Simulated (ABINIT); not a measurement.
Entries from a set of simulations; values are calculated unless marked as measured.

**NbInS3 (Pm-3m): zone-centre phonons**

It takes space group Pm-3m (No. 221, cubic). Conventional cell: a = 4.801 Å, b = 4.801 Å, c = 4.801 Å, α = 90.00°, β = 90.00°, γ = 90.00°. Nearest to In lie 12 S at 3.39 Å. Nb has 6 S at 2.40 Å nearest. S has 2 Nb at 2.40 Å nearest. Farther neighbours and most contacts between anions are not listed.

```xyz
5
Lattice="4.8011 0.0000 0.0000 0.0000 4.8011 0.0000 0.0000 0.0000 4.8011" Properties=species:S:1:pos:R:3 pbc="T T T"
In    0.0000    0.0000    0.0000
Nb    2.4006    2.4006    2.4006
S     2.4006    2.4006    0.0000
S     2.4006    0.0000    2.4006
S     0.0000    2.4006    2.4006
```

```yaml
method: DFT PBEsol, scalar-relativistic, plane waves, PseudoDojo norm-conserving pseudopotentials
program: ABINIT 10.8.3
settings_of_one_run: cutoff 37 Ha, 6×6×6 k-mesh, nonlocal form spherical harmonics, fermi-dirac occupations, smearing width 0.01 Ha, q point (0, 0, 0), tolvrs 1.00e-10
notes: The structure was built from a prototype and need not be the compound’s stable phase. In a metal the frequencies hang on the k mesh and the smearing, most of all near Kohn anomalies.
space_group_after_relaxation: Pm-3m
volume_per_atom: 22.1 Å³
highest_optical_zone_centre_mode_no_lo_to_term: 338.8 cm⁻¹
lowest_optical_zone_centre_mode: -34.5 cm⁻¹
imaginary_optical_modes_at_the_zone_centre_no_q_mesh_in_this_session: yes
```

At the PBEsol level the optical modes of NbInS3 (Pm-3m) at the zone centre run from 34i to 339 cm⁻¹, so the structure is a saddle point, with 3 modes beyond 10i cm⁻¹ there. These are harmonic frequencies: anharmonic shifts and widths and the lattice's thermal expansion are left out.

Wall times in the study that this comes from, which may hold more runs than are used here (ABINIT, PBEsol, NbInS3, 5 atoms), on shared hosts:

| run | k-mesh | cutoff | hardware | runs | wall time |
| --- | --- | --- | --- | --- | --- |
| single point | 4×4×4 | 37 Ha | 4 MPI ranks of Arm Neoverse V2 | 1 | 36 s |
| relax cell and atoms | 4×4×4 | 37 Ha | 4 MPI ranks of Arm Neoverse V2 | 1 | 3 min |
| relax cell and atoms | 6×6×6 | 46 Ha | 4 MPI ranks of Arm Neoverse V2 | 1 | 6 min |
| single point | 6×6×6 | 37 Ha | 4 MPI ranks of Arm Neoverse V2 | 1 | 70 s |
| zone-centre linear response | 6×6×6 | 37 Ha | 4 MPI ranks of Arm Neoverse V2 | 1 | 8.6 min |
| zone-centre analysis | 6×6×6 | 37 Ha | 1 thread of Arm Neoverse V2 | 2 | 0.51 to 0.52 s each |

Each time is that of one step. Some steps read the files of earlier runs, which need not all be listed here.

[Host names and launcher messages were left out of these logs when they were recorded.]

[Logs are printed without paths, hosts, clocks, repeated set-up lines and the standing remarks that a program may print on its own settings, such as how far it seeks lower states.]

[Hosts, paths, dates, database ids (printed as entryN), source tags and the programs' standing remarks are cut or masked in the printed files.]
